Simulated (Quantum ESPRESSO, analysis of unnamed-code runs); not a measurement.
# SiC (F-43m):B_Si (−1), modes by finite differences (Quantum ESPRESSO)

Aim: the highest vibrational modes at B_Si in SiC (F-43m), charge −1, from forces under small displacements. Model: a cell of 54 host atoms with 1 Si taken out and 1 B put in.

Method: Quantum ESPRESSO plane-wave DFT, PBE, JTH 2.0 PBE potentials; relaxation and finite-displacement force constants of a defect supercell, in Quantum ESPRESSO 7.5.

### 1. Set-up

The cell holds 54 atoms: 26 Si, 27 C and 1 B. Its edges and angles: a = 9.292 Å, b = 9.292 Å, c = 9.292 Å, α = 60.0°, β = 60.0°, γ = 60.0°. It derives from SiC. Nearest the centre at fractional (0.333, 0.667, 0.667): B35 at 0.04 Å, C18 at 1.88 Å, C36 at 1.90 Å, C30 at 1.91 Å, C34 at 1.91 Å, Si17 at 3.07 Å, Si25 at 3.08 Å, Si47 at 3.09 Å. The cell carries charge −1.

The host's cell was relaxed beforehand at this level; the supercell's shortest repeat is 9.3 Å, and it is sampled at the zone centre.

### 2. Relaxation

Harmonic modes want a structure without forces; the start is slightly displaced and has no symmetry.

Contents of pw.in:

```
&CONTROL
  calculation = 'relax'
  prefix = 'pwscf'
  outdir = './tmp'
  pseudo_dir = './pseudo'
  tprnfor = .true.
  disk_io = 'low'
  nstep = 90
  forc_conv_thr = 0.00047
  etot_conv_thr = 0.0001
/
&SYSTEM
  ibrav = 0
  nat = 54
  ntyp = 3
  ecutwfc = 36
  ecutrho = 216
  nbnd = 116
  occupations = 'smearing'
  smearing = 'fd'
  degauss = 0.00073499
  tot_charge = -1
  nosym = .true.
/
&ELECTRONS
  conv_thr = 5d-08
  electron_maxstep = 100
  mixing_beta = 0.5
/
&IONS
  ion_dynamics = 'bfgs'
/
ATOMIC_SPECIES
Si    28.0850 Si.GGA_PBE-JTH.UPF
C     12.0110 C.GGA_PBE-JTH.UPF
B     10.8100 B.GGA_PBE-JTH.UPF
CELL_PARAMETERS angstrom
   0.0000000000    6.5703607129    6.5703607129
   6.5703607129    0.0000000000    6.5703607129
   6.5703607129    6.5703607129    0.0000000000
ATOMIC_POSITIONS crystal
Si     0.0000266852   -0.0006525364    0.0006553448
C      0.0826989783    0.0817037794    0.0829296842
Si     0.0008993400   -0.0020230375    0.3354936775
C      0.0850081317    0.0824733007    0.4161101677
Si    -0.0012158398    0.0011490585    0.6657582668
C      0.0804828808    0.0851390584    0.7497816380
Si    -0.0014040896    0.3305327793   -0.0015398988
C      0.0824645557    0.4181547353    0.0813085564
Si    -0.0032651652    0.3308527872    0.3361717390
C      0.0840222235    0.4162364586    0.4158670498
Si     0.0000843143    0.3310150798    0.6654916513
C      0.0845458252    0.4136105895    0.7512095181
Si     0.0003804713    0.6649538475    0.0016385728
C      0.0836597399    0.7498192059    0.0832591141
Si     0.0030363852    0.6667324477    0.3304707747
C      0.0862166013    0.7473892149    0.4157453519
Si     0.0038857988    0.6645210913    0.6673477782
C      0.0854456542    0.7492042497    0.7480577981
Si     0.3342524325   -0.0010709569    0.0006399711
C      0.4167758077    0.0816816691    0.0865083102
Si     0.3327178674    0.0009060171    0.3328910775
C      0.4171366146    0.0824154740    0.4148741850
Si     0.3321038693   -0.0017921230    0.6705106493
C      0.4160378496    0.0794134965    0.7521056844
Si     0.3351858548    0.3343505515   -0.0020746256
C      0.4150854827    0.4174063994    0.0841674957
Si     0.3348694360    0.3308200584    0.3352754173
C      0.4172779333    0.4157796835    0.4168603537
Si     0.3322736833    0.3343666801    0.6651829240
C      0.4192496270    0.4155746941    0.7500792857
Si     0.3337358855    0.6654881992    0.0011233481
C      0.4161254366    0.7518730801    0.0838622363
Si     0.3332755388    0.6628703255    0.3341825914
C      0.4176151585    0.7469969917    0.4150230603
B      0.3347590321    0.6633421608    0.6703657017
C      0.4181761281    0.7496160779    0.7489594716
Si     0.6674348193    0.0008355560   -0.0012382874
C      0.7481362156    0.0850163484    0.0828372568
Si     0.6657193073    0.0015405668    0.3318733257
C      0.7523089704    0.0814643980    0.4165769048
Si     0.6657546795    0.0006412034    0.6662293482
C      0.7514030949    0.0827585943    0.7460139248
Si     0.6680696480    0.3279440493    0.0005298088
C      0.7490602748    0.4193848127    0.0823428060
Si     0.6661887963    0.3366629849    0.3303026407
C      0.7479665177    0.4180748037    0.4185499177
Si     0.6669900523    0.3355179989    0.6641170281
C      0.7496557325    0.4151998546    0.7502274008
Si     0.6673577443    0.6688454527   -0.0036080982
C      0.7512936890    0.7487367308    0.0842448238
Si     0.6664469153    0.6656074219    0.3328072689
C      0.7492201939    0.7500950909    0.4165897462
Si     0.6692073791    0.6679021340    0.6622839414
C      0.7499480231    0.7508220860    0.7476455022
K_POINTS gamma
```

Command:

```bash
$ OMP_NUM_THREADS=1 mpirun -n 4 pw.x -in pw.in > pw.out
```

Log:

```text
[shortened: banners, details of potentials and solvers, and blank lines are left out]
     file Si.GGA_PBE-JTH.UPF: wavefunction(s)  0S 0P renormalized
     file C.GGA_PBE-JTH.UPF: wavefunction(s)  0S 2P 0P renormalized
     file B.GGA_PBE-JTH.UPF: wavefunction(s)  2S 0S 2P 0P renormalized
     gamma-point specific algorithms are used
     bravais-lattice index     =            0
     lattice parameter (alat)  =      17.5591  a.u.
     unit-cell volume          =    3828.1966 (a.u.)^3
     number of atoms/cell      =           54
     number of atomic types    =            3
     number of electrons       =       216.00
     number of Kohn-Sham states=          116
     kinetic-energy cutoff     =      36.0000  Ry
     charge density cutoff     =     216.0000  Ry
     scf convergence threshold =      5.0E-08
     mixing beta               =       0.5000
     number of iterations used =            8  plain     mixing
     energy convergence thresh.=      1.0E-04
     force convergence thresh. =      4.7E-04
     Exchange-correlation= SLA PW PBX PBC
                           (   1   4   3   4   0   0   0)
     nstep                     =           90
     crystal axes: (cart. coord. in units of alat)
               a(1) = (   0.000000   0.707107   0.707107 )
               a(2) = (   0.707107   0.000000   0.707107 )
               a(3) = (   0.707107   0.707107   0.000000 )
     PseudoPot. # 1 for Si read from file:
     Si.GGA_PBE-JTH.UPF
     Pseudo is Projector augmented-wave + core cor, Zval =  4.0
     Shape of augmentation charge: BESSEL
     PseudoPot. # 2 for C  read from file:
     C.GGA_PBE-JTH.UPF
     Pseudo is Projector augmented-wave + core cor, Zval =  4.0
     Shape of augmentation charge: SINC**2
     PseudoPot. # 3 for B  read from file:
     B.GGA_PBE-JTH.UPF
     Pseudo is Projector augmented-wave + core cor, Zval =  3.0
     Shape of augmentation charge: SINC**2
     atomic species   valence    mass     pseudopotential
     Si                4.00    28.08500     Si( 1.00)
     C                 4.00    12.01100     C ( 1.00)
     B                 3.00    10.81000     B ( 1.00)
     No symmetry found
     site n.     atom                  positions (alat units)
         1        Si     tau(   1) = (   0.0000020   0.0004823  -0.0004425  )
         2        C      tau(   2) = (   0.1164134   0.1171172   0.1162503  )
         3        Si     tau(   3) = (   0.2357994   0.2378658  -0.0007946  )
         4        C      tau(   4) = (   0.3525518   0.3543441   0.1184273  )
[...]
number of k points=     1  Fermi-Dirac smearing, width (Ry)=  0.0007
                       cart. coord. in units 2pi/alat
        k(    1) = (   0.0000000   0.0000000   0.0000000), wk =   2.0000000
     Dense  grid:   102556 G-vectors     FFT dimensions: (  90,  90,  90)
     Smooth grid:    55822 G-vectors     FFT dimensions: (  72,  72,  72)
     Check: negative core charge=   -0.000058
     starting charge     214.9841, renormalised to     216.0000
     Checking if some PAW data can be deallocated...
     Self-consistent Calculation
     iteration #  1     ecut=    36.00 Ry     beta= 0.50
     total energy              =   -1720.30506334 Ry
     estimated scf accuracy    <      12.11146596 Ry
     iteration #  2     ecut=    36.00 Ry     beta= 0.50
     total energy              =   -1723.22383844 Ry
     estimated scf accuracy    <       0.57801881 Ry
     iteration #  3     ecut=    36.00 Ry     beta= 0.50
     total energy              =   -1723.21610532 Ry
     estimated scf accuracy    <       0.12917540 Ry
[...]
estimated scf accuracy    <       0.00000046 Ry
[... 66 further cycles ...]
     iteration #  5     ecut=    36.00 Ry     beta= 0.50
     total energy              =   -1723.29996326 Ry
     estimated scf accuracy    <          6.5E-09 Ry
     iteration #  6     ecut=    36.00 Ry     beta= 0.50
     total energy              =   -1723.29996326 Ry
     estimated scf accuracy    <          8.5E-10 Ry
     iteration #  7     ecut=    36.00 Ry     beta= 0.50
     End of self-consistent calculation
          k = 0.0000 0.0000 0.0000 (  6926 PWs)   bands (ev):
    -6.0108  -4.0502  -4.0175  -4.0173  -4.0168  -3.9433  -3.9427  -3.9424
    -3.8135  -3.2807  -3.2803  -3.2428  -3.2425  -3.2420  -3.0623  -1.4806
    -1.4802  -1.4797  -1.4627  -1.4623  -1.4616  -1.4104  -1.4100  -1.3152
    -1.1967  -1.1948  -1.1944   2.1720   2.1725   2.1731   2.1922   2.1931
[...]
the Fermi energy is    10.6895 ev
!    total energy              =   -1723.29996326 Ry
     total all-electron energy =     -1723.299963 Ry
     estimated scf accuracy    <          9.5E-11 Ry
     smearing contrib. (-TS)   =       0.00000000 Ry
     internal energy E=F+TS    =   -1723.29996326 Ry
     The total energy is F=E-TS. E is the sum of the following terms:
     one-electron contribution =     158.25998671 Ry
     hartree contribution      =      65.40965162 Ry
     xc contribution           =    -249.07702926 Ry
     ewald contribution        =    -557.54396378 Ry
     one-center paw contrib.   =   -1140.34860855 Ry
     convergence has been achieved in   7 iterations
     Forces acting on atoms (cartesian axes, Ry/au):
     atom    1 type  1   force =    -0.00017870    0.00021645   -0.00006653
     atom    2 type  2   force =     0.00016796    0.00007237   -0.00003810
     atom    3 type  1   force =     0.00020836    0.00021701    0.00003508
     atom    4 type  2   force =    -0.00003127   -0.00005477    0.00036470
[...]
Total force =     0.002490     Total SCF correction =     0.000015
     Energy error            =      1.8E-05 Ry
     Gradient error          =      6.6E-04 Ry/Bohr
     number of scf cycles    =  10
     number of bfgs steps    =   9
     energy             old  =   -1723.2999455319 Ry
     energy             new  =   -1723.2999632598 Ry
     CASE: energy            _new < energy            _old
     new trust radius        =       0.0016288446 bohr
     new conv_thr            =       0.0000000005 Ry
ATOMIC_POSITIONS (crystal)
Si               0.0005753608       -0.0008924889       -0.0006009476
C                0.0836049175        0.0827805891        0.0830360191
Si               0.0005850577       -0.0009105454        0.3333295092
C                0.0835495983        0.0827931021        0.4164409232
[...]
Check: negative core charge=   -0.000059
     Self-consistent Calculation
     iteration #  1     ecut=    36.00 Ry     beta= 0.50
     total energy              =   -1723.29997005 Ry
     estimated scf accuracy    <       0.00000540 Ry
     iteration #  2     ecut=    36.00 Ry     beta= 0.50
     total energy              =   -1723.29997086 Ry
     estimated scf accuracy    <       0.00000071 Ry
     iteration #  3     ecut=    36.00 Ry     beta= 0.50
     total energy              =   -1723.29997102 Ry
     estimated scf accuracy    <       0.00000014 Ry
[...]
estimated scf accuracy    <       0.00000002 Ry
     iteration #  5     ecut=    36.00 Ry     beta= 0.50
     total energy              =   -1723.29997106 Ry
     estimated scf accuracy    <          3.3E-09 Ry
     iteration #  6     ecut=    36.00 Ry     beta= 0.50
     total energy              =   -1723.29997106 Ry
     estimated scf accuracy    <          6.0E-10 Ry
     iteration #  7     ecut=    36.00 Ry     beta= 0.50
     End of self-consistent calculation
          k = 0.0000 0.0000 0.0000 (  6926 PWs)   bands (ev):
    -6.0109  -4.0510  -4.0172  -4.0171  -4.0170  -3.9431  -3.9427  -3.9425
    -3.8134  -3.2805  -3.2803  -3.2427  -3.2425  -3.2422  -3.0623  -1.4808
    -1.4805  -1.4800  -1.4621  -1.4619  -1.4616  -1.4106  -1.4103  -1.3152
    -1.1962  -1.1948  -1.1945   2.1724   2.1728   2.1730   2.1923   2.1928
[...]
the Fermi energy is    10.6892 ev
!    total energy              =   -1723.29997106 Ry
     total all-electron energy =     -1723.299971 Ry
     estimated scf accuracy    <          5.4E-11 Ry
     smearing contrib. (-TS)   =       0.00000000 Ry
     internal energy E=F+TS    =   -1723.29997106 Ry
     The total energy is F=E-TS. E is the sum of the following terms:
     one-electron contribution =     158.26059268 Ry
     hartree contribution      =      65.40927349 Ry
     xc contribution           =    -249.07703768 Ry
     ewald contribution        =    -557.54418020 Ry
     one-center paw contrib.   =   -1140.34861935 Ry
     convergence has been achieved in   7 iterations
     Forces acting on atoms (cartesian axes, Ry/au):
     atom    1 type  1   force =    -0.00003992    0.00014016   -0.00000371
     atom    2 type  2   force =     0.00005173   -0.00002249   -0.00008168
     atom    3 type  1   force =     0.00015064    0.00021933    0.00000114
     atom    4 type  2   force =    -0.00000068   -0.00000079    0.00029677
[...]
Total force =     0.001697     Total SCF correction =     0.000013
     Energy error            =      7.8E-06 Ry
     Gradient error          =      3.0E-04 Ry/Bohr
     bfgs converged in  11 scf cycles and  10 bfgs steps
     (criteria: energy <  1.0E-04 Ry, force <  4.7E-04 Ry/Bohr)
     End of BFGS Geometry Optimization
     Final energy             =   -1723.2999710649 Ry
Begin final coordinates
ATOMIC_POSITIONS (crystal)
Si               0.0005753608       -0.0008924889       -0.0006009476
C                0.0836049175        0.0827805891        0.0830360191
Si               0.0005850577       -0.0009105454        0.3333295092
C                0.0835495983        0.0827931021        0.4164409232
[...]
End final coordinates
   JOB DONE.
```

Run time: 2.2 min. Hardware: 4 MPI ranks of Arm Neoverse V1, shared host; peak memory 0.48 GiB.

The steps of the relaxation:

```csv
step,energy less that of the first step (eV)
0,0.0000
1,-0.5351
2,-0.7372
3,-0.7889
4,-0.8030
5,-0.8056
6,-0.8065
7,-0.8073
8,-0.8077
9,-0.8080
10,-0.8081
```

The atoms that moved most (Å):

| atom | dx | dy | dz | length |
| --- | --- | --- | --- | --- |
| C34 | 0.083 | 0.064 | -0.047 | 0.114 |
| C30 | 0.058 | -0.076 | 0.046 | 0.106 |
| C36 | -0.055 | -0.061 | -0.068 | 0.106 |
| C18 | -0.047 | 0.057 | 0.047 | 0.088 |
| Si53 | 0.022 | -0.015 | -0.053 | 0.059 |
| Si33 | 0.041 | 0.022 | 0.031 | 0.055 |
| Si5 | -0.034 | 0.041 | -0.009 | 0.054 |
| Si13 | -0.032 | -0.020 | 0.034 | 0.051 |

From the first step to the last the energy fell by 0.808 eV, and the largest move was 0.11 Å (C34).

### 3. Displaced atoms

Forces at +u and −u give one row of force constants by a central difference; the threshold is tighter, since small differences of forces are read.

5 atoms, the light atom and those nearest to it (C18, C30, C34, B35 and C36) are moved by ±0.015 Å along x, y and z, one at a time: 30 runs. The first:

Contents of pw.in:

```
&CONTROL
  calculation = 'scf'
  prefix = 'pwscf'
  outdir = './tmp'
  pseudo_dir = './pseudo'
  tprnfor = .true.
  disk_io = 'low'
/
&SYSTEM
  ibrav = 0
  nat = 54
  ntyp = 3
  ecutwfc = 36
  ecutrho = 216
  nbnd = 116
  occupations = 'smearing'
  smearing = 'fd'
  degauss = 0.00073499
  tot_charge = -1
  nosym = .true.
/
&ELECTRONS
  conv_thr = 1d-09
  electron_maxstep = 100
  mixing_beta = 0.5
  startingpot = 'file'
  startingwfc = 'file'
/
ATOMIC_SPECIES
Si    28.0850 Si.GGA_PBE-JTH.UPF
C     12.0110 C.GGA_PBE-JTH.UPF
B     10.8100 B.GGA_PBE-JTH.UPF
CELL_PARAMETERS angstrom
   0.0000000000    6.5703607129    6.5703607129
   6.5703607129    0.0000000000    6.5703607129
   6.5703607129    6.5703607129    0.0000000000
ATOMIC_POSITIONS crystal
Si     0.0005753608   -0.0008924889   -0.0006009476
C      0.0836049175    0.0827805891    0.0830360191
[... 15 atom lines left out ...]
C      0.0958229780    0.7460361457    0.7463431409
[... 4 atom lines left out ...]
Si     0.3342243155   -0.0052790859    0.6669338665
[... 6 atom lines left out ...]
C      0.4125366561    0.4293176613    0.7452349066
[... 3 atom lines left out ...]
C      0.4126592655    0.7448617724    0.4297241534
B      0.3337243080    0.6660003206    0.6662648105
C      0.4125897347    0.7448921218    0.7453140968
[... 17 atom lines left out ...]
C      0.7503408853    0.7494246176    0.7496538381
K_POINTS gamma
```

Log:

```text
[shortened: banners, details of potentials and solvers, and blank lines are left out]
[banner, memory and clock lines left out]
     file Si.GGA_PBE-JTH.UPF: wavefunction(s)  0S 0P renormalized
     file C.GGA_PBE-JTH.UPF: wavefunction(s)  0S 2P 0P renormalized
     file B.GGA_PBE-JTH.UPF: wavefunction(s)  2S 0S 2P 0P renormalized
     gamma-point specific algorithms are used
     bravais-lattice index     =            0
     lattice parameter (alat)  =      17.5591  a.u.
     unit-cell volume          =    3828.1966 (a.u.)^3
     number of atoms/cell      =           54
     number of atomic types    =            3
     number of electrons       =       216.00
     number of Kohn-Sham states=          116
     kinetic-energy cutoff     =      36.0000  Ry
     charge density cutoff     =     216.0000  Ry
     scf convergence threshold =      1.0E-09
     mixing beta               =       0.5000
     number of iterations used =            8  plain     mixing
[...]
./tmp/pwscf.save/charge-density
     Checking if some PAW data can be deallocated...
     Self-consistent Calculation
     iteration #  1     ecut=    36.00 Ry     beta= 0.50
     total energy              =   -1723.29737115 Ry
     estimated scf accuracy    <       0.00870743 Ry
     iteration #  2     ecut=    36.00 Ry     beta= 0.50
[...]
total energy              =   -1723.29980731 Ry
     estimated scf accuracy    <          1.6E-09 Ry
     iteration # 10     ecut=    36.00 Ry     beta= 0.50
[...]
k = 0.0000 0.0000 0.0000 (  6926 PWs)   bands (ev):
    -6.0111  -4.0505  -4.0177  -4.0175  -4.0168  -3.9440  -3.9430  -3.9426
[...]
the Fermi energy is    10.6902 ev
!    total energy              =   -1723.29980731 Ry
[...]
estimated scf accuracy    <          1.6E-10 Ry
[...]
convergence has been achieved in  10 iterations
     Forces acting on atoms (cartesian axes, Ry/au):
     atom    1 type  1   force =    -0.00029761    0.00005970   -0.00008403
[...]
Total force =     0.013877     Total SCF correction =     0.000025
```

Elapsed: 14 s, on 4 MPI ranks; peak memory 0.42 GiB.

Force on B35 when it is itself moved (eV/Å):

```csv
move,Fx,Fy,Fz
−x,0.2268,0.0062,-0.0057
+x,-0.2145,0.0059,-0.0052
−y,0.0063,0.2267,-0.0060
+y,0.0061,-0.2146,-0.0049
−z,0.0059,0.0056,0.2151
+z,0.0065,0.0066,-0.2261
```

The 30 runs took 6.8 min together.

### 4. The modes

The force constants among the moved atoms are symmetrised, corrected on the diagonal by the sum over all atoms, weighted by the masses and diagonalised.

Frequencies (cm⁻¹): 496, 496, 497, 588, 591, 594, 669, 670, 671, 685, 730, 730, 795, 795, 796.

The highest, neighbours within 1.3 cm⁻¹ together:

```
mode (cm⁻¹)  modes  mostly on  share
        795      3  4 C atoms   0.74
        730      2  4 C atoms   1.00
        685      1  4 C atoms   1.00
        670      3  4 C atoms   1.00
        594      1  2 C atoms   0.74
        591      1  4 C atoms   0.79
        588      1  3 C atoms   0.75
```

With one mass changed (modes that lie mostly on that atom and can be followed):

```
atom  new mass (u)  mode (cm⁻¹)  with the new mass (cm⁻¹)  old over new
 B35        10.013          497                       506         0.981
 B35        10.013          496                       506         0.982
 B35        10.013          496                       505         0.982
```

### 5. Results

| Property | Result |
| --- | --- |
| atoms displaced | 5 |
| highest modes | 795 (3 modes), 730 (2 modes), 685, 670 (3 modes) cm⁻¹ |
| highest mode lies on | 4 C atoms, share 0.74 |

In words: The highest mode lies at 795 cm⁻¹, with a share of 0.74 on 4 C atoms. In the relaxed cell the nearest neighbours of B35 are C34 at 1.79 Å, C30 at 1.80 Å and C18 at 1.80 Å. A mass of 10.01 u on B35 moves the 497 cm⁻¹ mode to 506 cm⁻¹, a ratio of 0.981 against 0.962 for the atom alone on a fixed wall. The host's spectrum isn't part of this session; modes inside it are discrete here only because the other atoms are held. The runs told in this session's steps took 8.9 min of wall time together, on 4 MPI ranks. Limits: harmonic modes at zero temperature, one cell at the zone centre, and PBE's own bond lengths, which move frequencies by a few per cent; hydrogen in a bridge or a short hydrogen bond is strongly anharmonic, and modes on the outer displaced atoms depend on the cut.

[Logs are printed without paths, hosts, clocks, repeated set-up lines and the standing remarks that a program may print on its own settings, such as how far it seeks lower states.]

[Hosts, paths, dates, database ids (printed as entryN), source tags and the programs' standing remarks are cut or masked in the printed files.]
